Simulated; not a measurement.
Records of electronic-structure calculations.

KNiBr3, from a guessed structure to a relaxed one. It takes space group Pm-3m (No. 221, cubic). Conventional cell: a = 4.964 Å, b = 4.964 Å, c = 4.964 Å, α = 90.00°, β = 90.00°, γ = 90.00°. Nearest to Br lie 2 Ni at 2.48 Å and 4 K at 3.51 Å. Nearest to Ni lie 6 Br at 2.48 Å. K has 12 Br at 3.51 Å nearest. Farther neighbours and most contacts between anions are not listed. The calculation used DFT, PBEsol, plane-wave PAW, files of the set soft_1, scalar-relativistic, ferromagnetic start, cell and ions relaxed at zero pressure; PAW set soft_1, with cutoff 420 eV, 5×5×5 k-mesh, Fermi-Dirac occupations, smearing width 0.05 eV, collinear spin, PAW set soft 1, starting moments 0 0 0 1 0 μB. The space group, relaxed is Pm-3m. The conventional cell is a = 4.964, b = 4.964, c = 4.964 Å; α = 90.0°, β = 90.0°, γ = 90.0°. The volume per atom is 24.47 Å³ (guess 27.81) and the total moment is 0.49 μB in the cell of 5 atoms. It took 1 run, 70 s in all on 4 threads of Arm Neoverse V1, shared host (the runs of this entry). KNiBr3 relaxes to Pm-3m with a = 4.964, b = 4.964 and c = 4.964 Å. The guessed volume was 14 % too large. The run is spin-polarised, with a total moment of 0.49 μB a cell (absolute 0.49).

```xyz
5
Lattice="4.9643 0.0000 0.0060 0.0000 4.9643 0.0000 -0.0061 0.0000 4.9646" Properties=species:S:1:pos:R:3 pbc="T T T"
Br    2.4026    2.4822    0.0138
Br    4.8817    2.4822    2.4988
Br    2.3995    0.0000    2.4959
Ni    2.3995    2.4822    2.4962
K     4.8848    0.0000    0.0160
```

AsH2, from a guessed structure to a relaxed one. It takes space group Fm-3m (No. 225, cubic). Conventional cell: a = 4.820 Å, b = 4.820 Å, c = 4.820 Å, α = 90.00°, β = 90.00°, γ = 90.00°. Nearest to As lie 8 H at 2.09 Å. Nearest to H lie 4 As at 2.09 Å. Farther neighbours are not listed. The calculation used DFT, PBE, plane-wave PAW, files of the set soft_1, scalar-relativistic, no spin, cell and ions relaxed at zero pressure; PAW set soft_1, with cutoff 420 eV, 10×10×10 k-mesh, Fermi-Dirac occupations, smearing width 0.05 eV, PAW set soft 1. The space group, relaxed is Fm-3m, the conventional cell is a = 4.820, b = 4.820, c = 4.820 Å; α = 90.0°, β = 90.0°, γ = 90.0° and the volume per atom is 9.33 Å³ (guess 7.69). It took 1 run, 2.3 s in all on 4 threads of Arm Neoverse V1, shared host (the runs of this entry). AsH2 relaxes to Fm-3m with a = 4.820, b = 4.820 and c = 4.820 Å. The guessed volume was 18 % too small.

```
As H
1.0
     0.00000    2.41024    2.41024
     2.41024    0.00000    2.41024
     2.41024    2.41024    0.00000
As H
1 2
Direct
  0.00000 0.00000 0.00000
  0.75000 0.75000 0.75000
  0.25000 0.25000 0.25000
```

[Logs are printed without paths, hosts, clocks, repeated set-up lines and the standing remarks that a program may print on its own settings, such as how far it seeks lower states.]

[Hosts, paths, dates, database ids (printed as entryN), source tags and the programs' standing remarks are cut or masked in the printed files.]
